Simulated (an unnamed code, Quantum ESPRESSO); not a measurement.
# Pt chain with one bond drawn out by 1.0 Å: ballistic transmission, part 2 of 4

How well does the junction conduct in the ballistic limit? It is: Pt chain with one bond drawn out by 1.0 Å.

Quantum ESPRESSO 7.5; plane-wave DFT, PBE, GBRV ultrasoft pseudopotentials; cross-check by the unnamed code with PAW datasets.

So far. Step 2 (SCF with pw.x): The run needed 18 iterations to bring the estimated error under 1e-07 Ry; the largest force on any atom, held or free, is 0.37 eV/Å.

## (3) The open system

Level of this step: transmission by pwcond, lead and junction from one cell; plane-wave DFT, PBE, GBRV ultrasoft pseudopotentials (Quantum ESPRESSO).

prefixt takes both regions from one run: the lead from 0 to bdl, the scattering region from bdl to bds (units of alat). ikind = 1 puts the same lead on both sides. The program's T_tot counts both spins in a run without spin; the tables below give T per spin.

cond.in reads:

```
&inputcond
  outdir = './out'
  prefixt = 'scf'
  tran_file = 'cond.dat'
  bdl = 0.6400000000
  bds = 4.6133333333
  ikind = 1
  ewind = 4.0
  epsproj = 1e-05
  nz1 = 7
  energy0 = 2.0
  denergy = -0.1
/
1
  0.00000000 0.00000000 1.00000000
41
```

On the command line:

```console
> OMP_NUM_THREADS=1 mpirun -n 4 pwcond.x -in cond.in > cond.out
```

The log of the run:

```text
[banner, memory and clock lines left out]
Program PWCOND v.7.5 starts

          URL

     ./out/scf.save/

     IMPORTANT: XC functional enforced from input :
     Exchange-correlation= PBE
                           (   1   4   3   4   0   0   0)
     Any further DFT definition will be discarded
     Please, verify this is what you really want

     negative rho (up, down):  2.525E+00 0.000E+00
     Reading collected, re-writing distributed wavefunctions

===== INPUT FILE containing all the regions =====

     GEOMETRY:

     lattice parameter (alat)  =      14.1729  a.u.
     the volume                =   13133.9460 (a.u.)^3
     the cross section         =     200.8724 (a.u.)^2
     l of the unit cell        =       4.6133 (alat)
     number of atoms/cell      =           14
     number of atomic types    =            1

     crystal axes: (cart. coord. in units of alat)
               a(1) = (  1.0000  0.0000  0.0000 )
               a(2) = (  0.0000  1.0000  0.0000 )
               a(3) = (  0.0000  0.0000  4.6133 )

   Cartesian axes

     site n.     atom                  positions (alat units)
          1        Pt     tau(  1)=(  0.5000  0.5000  4.6133  )
          2        Pt     tau(  2)=(  0.5000  0.5000  0.3200  )
          3        Pt     tau(  3)=(  0.5000  0.5000  0.6400  )
          4        Pt     tau(  4)=(  0.5000  0.5000  0.9600  )
          5        Pt     tau(  5)=(  0.5000  0.5000  1.2800  )
          6        Pt     tau(  6)=(  0.5000  0.5000  1.6000  )
          7        Pt     tau(  7)=(  0.5000  0.5000  1.9200  )
          8        Pt     tau(  8)=(  0.5000  0.5000  2.3733  )
          9        Pt     tau(  9)=(  0.5000  0.5000  2.6933  )
         10        Pt     tau( 10)=(  0.5000  0.5000  3.0133  )
         11        Pt     tau( 11)=(  0.5000  0.5000  3.3333  )
         12        Pt     tau( 12)=(  0.5000  0.5000  3.6533  )
         13        Pt     tau( 13)=(  0.5000  0.5000  3.9733  )
         14        Pt     tau( 14)=(  0.5000  0.5000  4.2933  )

     nr1s                      =           54
     nr2s                      =           54
     nr3s                      =          243
     nr1sx                     =           54
     nr2sx                     =           54
     nr3sx                     =          243
     nr1                       =           60
     nr2                       =           60
     nr3                       =          288
     nr1x                      =           60
     nr2x                      =           60
     nr3x                      =          288

 _______________________________
  Radii of nonlocal spheres:

     type       ibeta     ang. mom.          radius (alat units)
       Pt         1         0                    0.1753
       Pt         2         0                    0.1753
       Pt         3         1                    0.1753
       Pt         4         1                    0.1753
       Pt         5         2                    0.1753
       Pt         6         2                    0.1753
----- General information -----

--- T calc. with identical leads (ikind=1) ---

     nrx                       =           54
     nry                       =           54
     nz1                       =            7

     energy0               =         2.0E+00
     denergy               =        -1.0E-01
     nenergy               =         41
     ecut2d                =         3.4E+01
     ewind                 =         4.0E+00
     epsproj               =         1.0E-05

     number of k_|| points=    1
                       cryst. coord.
        k(    1) = (   0.0000000   0.0000000), wk =   1.0000000
----- Information about left/right lead -----

     nocros                   =           18
     noins                    =           18
     norb                     =           54
     norbf                    =          234
     nrz                      =           34

      iorb      type   ibeta   ang. mom.   m       position (alat)
        1        1       1        0        1   taunew(   1)=(  0.5000  0.5000  0.0000)
        2        1       2        0        1   taunew(   2)=(  0.5000  0.5000  0.0000)
        3        1       3        1        1   taunew(   3)=(  0.5000  0.5000  0.0000)
        4        1       3        1        2   taunew(   4)=(  0.5000  0.5000  0.0000)
        5        1       3        1        3   taunew(   5)=(  0.5000  0.5000  0.0000)
        6        1       4        1        1   taunew(   6)=(  0.5000  0.5000  0.0000)
        7        1       4        1        2   taunew(   7)=(  0.5000  0.5000  0.0000)
        8        1       4        1        3   taunew(   8)=(  0.5000  0.5000  0.0000)
        9        1       5        2        1   taunew(   9)=(  0.5000  0.5000  0.0000)
       10        1       5        2        2   taunew(  10)=(  0.5000  0.5000  0.0000)
       11        1       5        2        3   taunew(  11)=(  0.5000  0.5000  0.0000)
       12        1       5        2        4   taunew(  12)=(  0.5000  0.5000  0.0000)
       13        1       5        2        5   taunew(  13)=(  0.5000  0.5000  0.0000)
       14        1       6        2        1   taunew(  14)=(  0.5000  0.5000  0.0000)
       15        1       6        2        2   taunew(  15)=(  0.5000  0.5000  0.0000)
       16        1       6        2        3   taunew(  16)=(  0.5000  0.5000  0.0000)
       17        1       6        2        4   taunew(  17)=(  0.5000  0.5000  0.0000)
       18        1       6        2        5   taunew(  18)=(  0.5000  0.5000  0.0000)
       19        1       1        0        1   taunew(  19)=(  0.5000  0.5000  0.3200)
       20        1       2        0        1   taunew(  20)=(  0.5000  0.5000  0.3200)
       21        1       3        1        1   taunew(  21)=(  0.5000  0.5000  0.3200)
       22        1       3        1        2   taunew(  22)=(  0.5000  0.5000  0.3200)
       23        1       3        1        3   taunew(  23)=(  0.5000  0.5000  0.3200)
       24        1       4        1        1   taunew(  24)=(  0.5000  0.5000  0.3200)
       25        1       4        1        2   taunew(  25)=(  0.5000  0.5000  0.3200)
       26        1       4        1        3   taunew(  26)=(  0.5000  0.5000  0.3200)
       27        1       5        2        1   taunew(  27)=(  0.5000  0.5000  0.3200)
       28        1       5        2        2   taunew(  28)=(  0.5000  0.5000  0.3200)
       29        1       5        2        3   taunew(  29)=(  0.5000  0.5000  0.3200)
       30        1       5        2        4   taunew(  30)=(  0.5000  0.5000  0.3200)
       31        1       5        2        5   taunew(  31)=(  0.5000  0.5000  0.3200)
[...]
222        1       4        1        1   taunew( 222)=(  0.5000  0.5000  3.9733)
      223        1       4        1        2   taunew( 223)=(  0.5000  0.5000  3.9733)
      224        1       4        1        3   taunew( 224)=(  0.5000  0.5000  3.9733)
      225        1       5        2        1   taunew( 225)=(  0.5000  0.5000  3.9733)
      226        1       5        2        2   taunew( 226)=(  0.5000  0.5000  3.9733)
      227        1       5        2        3   taunew( 227)=(  0.5000  0.5000  3.9733)
      228        1       5        2        4   taunew( 228)=(  0.5000  0.5000  3.9733)
      229        1       5        2        5   taunew( 229)=(  0.5000  0.5000  3.9733)
      230        1       6        2        1   taunew( 230)=(  0.5000  0.5000  3.9733)
      231        1       6        2        2   taunew( 231)=(  0.5000  0.5000  3.9733)
      232        1       6        2        3   taunew( 232)=(  0.5000  0.5000  3.9733)
      233        1       6        2        4   taunew( 233)=(  0.5000  0.5000  3.9733)
      234        1       6        2        5   taunew( 234)=(  0.5000  0.5000  3.9733)
 ngper, shell number =          545          70
 ngper, n2d =          545         157
---  E-Ef =    2.0000000  k =    0.0000000   0.0000000
---  ie =          1  ik =          1
 Nchannels of the left tip =            1
 Right moving states:
   k1(2pi/a)   k2(2pi/a)   E-Ef (eV)
  -0.2475885   0.0000378   2.0000000
 Left moving states:
   k1(2pi/a)   k2(2pi/a)   E-Ef (eV)
   0.2475885   0.0000378   2.0000000

 to transmit
 Band j to band i transmissions and reflections:
    j         i     |T_ij|^2    |R_ij|^2

    1 -->     1     0.85654     0.14346
   Total T_j, R_j =    0.85654  0.14346

E-Ef(ev), T(x2 spins) =    2.0000000   1.7130757
---  E-Ef =    1.9000000  k =    0.0000000   0.0000000
---  ie =          2  ik =          1
 Nchannels of the left tip =            1
 Right moving states:
   k1(2pi/a)   k2(2pi/a)   E-Ef (eV)
  -0.2540860   0.0000383   1.9000000
 Left moving states:
   k1(2pi/a)   k2(2pi/a)   E-Ef (eV)
   0.2540860   0.0000383   1.9000000

 to transmit
 Band j to band i transmissions and reflections:
    j         i     |T_ij|^2    |R_ij|^2

    1 -->     1     0.84947     0.15053
   Total T_j, R_j =    0.84947  0.15053

E-Ef(ev), T(x2 spins) =    1.9000000   1.6989474
---  E-Ef =    1.8000000  k =    0.0000000   0.0000000
---  ie =          3  ik =          1
 Nchannels of the left tip =            1
 Right moving states:
   k1(2pi/a)   k2(2pi/a)   E-Ef (eV)
  -0.2606420   0.0000388   1.8000000
 Left moving states:
   k1(2pi/a)   k2(2pi/a)   E-Ef (eV)
   0.2606420   0.0000388   1.8000000

 to transmit
 Band j to band i transmissions and reflections:
    j         i     |T_ij|^2    |R_ij|^2

    1 -->     1     0.84255     0.15745
   Total T_j, R_j =    0.84255  0.15745

E-Ef(ev), T(x2 spins) =    1.8000000   1.6851076
[... further energies and points left out ...]
---  E-Ef =   -1.8000000  k =    0.0000000   0.0000000
---  ie =         39  ik =          1
 Nchannels of the left tip =            3
 Right moving states:
   k1(2pi/a)   k2(2pi/a)   E-Ef (eV)
  -0.4284444   0.0000193  -1.8000000
  -0.4593019   0.0000066  -1.8000000
  -0.4593019   0.0000066  -1.8000000
 Left moving states:
   k1(2pi/a)   k2(2pi/a)   E-Ef (eV)
   0.4284444   0.0000193  -1.8000000
   0.4593019   0.0000066  -1.8000000
   0.4593019   0.0000066  -1.8000000

 to transmit
 Band j to band i transmissions and reflections:
    j         i     |T_ij|^2    |R_ij|^2

    1 -->     1     0.30081     0.69919
    1 -->     2     0.00000     0.00000
    1 -->     3     0.00000     0.00000
   Total T_j, R_j =    0.30081  0.69919

    2 -->     1     0.00000     0.00000
    2 -->     2     0.04665     0.22376
    2 -->     3     0.00000     0.72959
   Total T_j, R_j =    0.04665  0.95335

    3 -->     1     0.00000     0.00000
    3 -->     2     0.00000     0.72959
    3 -->     3     0.04665     0.22376
   Total T_j, R_j =    0.04665  0.95335

E-Ef(ev), T(x2 spins) =   -1.8000000   0.7882085
---  E-Ef =   -1.9000000  k =    0.0000000   0.0000000
---  ie =         40  ik =          1
 Nchannels of the left tip =            3
 Right moving states:
   k1(2pi/a)   k2(2pi/a)   E-Ef (eV)
  -0.4363043   0.0000202  -1.9000000
  -0.4744136   0.0000065  -1.9000000
  -0.4744136   0.0000065  -1.9000000
 Left moving states:
   k1(2pi/a)   k2(2pi/a)   E-Ef (eV)
   0.4363043   0.0000202  -1.9000000
   0.4744136   0.0000065  -1.9000000
   0.4744136   0.0000065  -1.9000000

 to transmit
 Band j to band i transmissions and reflections:
    j         i     |T_ij|^2    |R_ij|^2

    1 -->     1     0.28511     0.71489
    1 -->     2     0.00000     0.00000
    1 -->     3     0.00000     0.00000
   Total T_j, R_j =    0.28511  0.71489

    2 -->     1     0.00000     0.00000
    2 -->     2     0.03995     0.07626
    2 -->     3     0.00000     0.88379
   Total T_j, R_j =    0.03995  0.96005

    3 -->     1     0.00000     0.00000
    3 -->     2     0.00000     0.88379
    3 -->     3     0.03995     0.07626
   Total T_j, R_j =    0.03995  0.96005

E-Ef(ev), T(x2 spins) =   -1.9000000   0.7300301
---  E-Ef =   -2.0000000  k =    0.0000000   0.0000000
---  ie =         41  ik =          1
 Nchannels of the left tip =            3
 Right moving states:
   k1(2pi/a)   k2(2pi/a)   E-Ef (eV)
  -0.4440754   0.0000211  -2.0000000
  -0.4898235   0.0000064  -2.0000000
  -0.4898235   0.0000064  -2.0000000
 Left moving states:
   k1(2pi/a)   k2(2pi/a)   E-Ef (eV)
   0.4440754   0.0000211  -2.0000000
   0.4898235   0.0000064  -2.0000000
   0.4898235   0.0000064  -2.0000000

 to transmit
 Band j to band i transmissions and reflections:
    j         i     |T_ij|^2    |R_ij|^2

    1 -->     1     0.27137     0.72863
    1 -->     2     0.00000     0.00000
    1 -->     3     0.00000     0.00000
   Total T_j, R_j =    0.27137  0.72863

    2 -->     1     0.00000     0.00000
    2 -->     2     0.03383     0.00892
    2 -->     3     0.00000     0.95725
   Total T_j, R_j =    0.03383  0.96617

    3 -->     1     0.00000     0.00000
    3 -->     2     0.00000     0.95725
    3 -->     3     0.03383     0.00892
   Total T_j, R_j =    0.03383  0.96617

E-Ef(ev), T(x2 spins) =   -2.0000000   0.6780400
   T_tot     2.00000      0.17131E+01
   T_tot     1.90000      0.16989E+01
   T_tot     1.80000      0.16851E+01
   T_tot     1.70000      0.16716E+01
   T_tot     1.60000      0.16583E+01
   T_tot     1.50000      0.16454E+01
   T_tot     1.40000      0.16329E+01
   T_tot     1.30000      0.16209E+01
   T_tot     1.20000      0.16095E+01
   T_tot     1.10000      0.15990E+01
   T_tot     1.00000      0.15894E+01
   T_tot     0.90000      0.15812E+01
   T_tot     0.80000      0.15747E+01
   T_tot     0.70000      0.16920E+01
   T_tot     0.60000      0.19271E+01
   T_tot     0.50000      0.21052E+01
   T_tot     0.40000      0.22436E+01
   T_tot     0.30000      0.24359E+01
   T_tot     0.20000      0.27350E+01
   T_tot     0.10000      0.30494E+01
   T_tot    -0.00000      0.34254E+01
   T_tot    -0.10000      0.33907E+01
   T_tot    -0.20000      0.29912E+01
   T_tot    -0.30000      0.25875E+01
   T_tot    -0.40000      0.22380E+01
   T_tot    -0.50000      0.19767E+01
   T_tot    -0.60000      0.17608E+01
   T_tot    -0.70000      0.16560E+01
   T_tot    -0.80000      0.15883E+01
   T_tot    -0.90000      0.15333E+01
   T_tot    -1.00000      0.15167E+01
   T_tot    -1.10000      0.15087E+01
   T_tot    -1.20000      0.14505E+01
   T_tot    -1.30000      0.12779E+01
   T_tot    -1.40000      0.11245E+01
   T_tot    -1.50000      0.10589E+01
   T_tot    -1.60000      0.10100E+01
   T_tot    -1.70000      0.85855E+00
   T_tot    -1.80000      0.78821E+00
   T_tot    -1.90000      0.73003E+00
   T_tot    -2.00000      0.67804E+00

Note: The following floating-point exceptions are signalling: IEEE_UNDERFLOW_FLAG
Note: The following floating-point exceptions are signalling: IEEE_UNDERFLOW_FLAG
Note: The following floating-point exceptions are signalling: IEEE_UNDERFLOW_FLAG
Note: The following floating-point exceptions are signalling: IEEE_UNDERFLOW_FLAG
```

Read from the output:

* lead channels at the Fermi level, one spin: 4
* transmission at the Fermi level, one spin: 1.713
* conductance: 1.713 G₀

Per spin. Table of open channels by energy, zero at the Fermi level:

energy (eV), open channels and a bar from the least value:
```
    -2.00       3.00 ############
    -1.90       3.00 ############
    -1.70       3.00 ############
    -1.60       3.00 ############
    -1.40       6.00 ##############################
    -1.30       6.00 ##############################
    -1.20       6.00 ##############################
    -1.00       6.00 ##############################
    -0.90       6.00 ##############################
    -0.80       6.00 ##############################
    -0.60       6.00 ##############################
    -0.50       6.00 ##############################
    -0.30       4.00 ##################
    -0.20       4.00 ##################
    -0.10       4.00 ##################
     0.00       4.00 ##################
     0.10       4.00 ##################
     0.20       4.00 ##################
     0.30       4.00 ##################
     0.50       3.00 ############
     0.60       3.00 ############
     0.80       1.00 
     0.90       1.00 
     1.00       1.00 
     1.20       1.00 
     1.30       1.00 
     1.40       1.00 
     1.60       1.00 
     1.70       1.00 
     1.90       1.00 
     2.00       1.00
```

Per spin. The transmission by energy, zero at the Fermi level:

```
energy (eV)  transmission
      -2.00         0.339
      -1.80         0.394
      -1.60         0.505
      -1.40         0.562
      -1.20         0.725
      -1.00         0.758
      -0.90         0.767
      -0.70         0.828
      -0.50         0.988
      -0.30          1.29
      -0.10          1.70
       0.00          1.71
       0.10          1.52
       0.30          1.22
       0.50          1.05
       0.70         0.846
       0.90         0.791
       1.00         0.795
       1.20         0.805
       1.40         0.816
       1.60         0.829
       1.80         0.843
       2.00         0.857
```

The run is unpolarised; a magnetic state was not tried, may lie lower and would change T.

At no point does T exceed the number of channels.

(Continued in part 3 of 4.)

[Logs are printed without paths, hosts, clocks, repeated set-up lines and the standing remarks that a program may print on its own settings, such as how far it seeks lower states.]

[Hosts, paths, dates, database ids (printed as entryN), source tags and the programs' standing remarks are cut or masked in the printed files.]

[Maps of the electrostatic potential energy from the unnamed code leave out the sawtooth potential of an applied field or a dipole correction, so their vacuum need not be flat; planar profiles and work functions include it.]
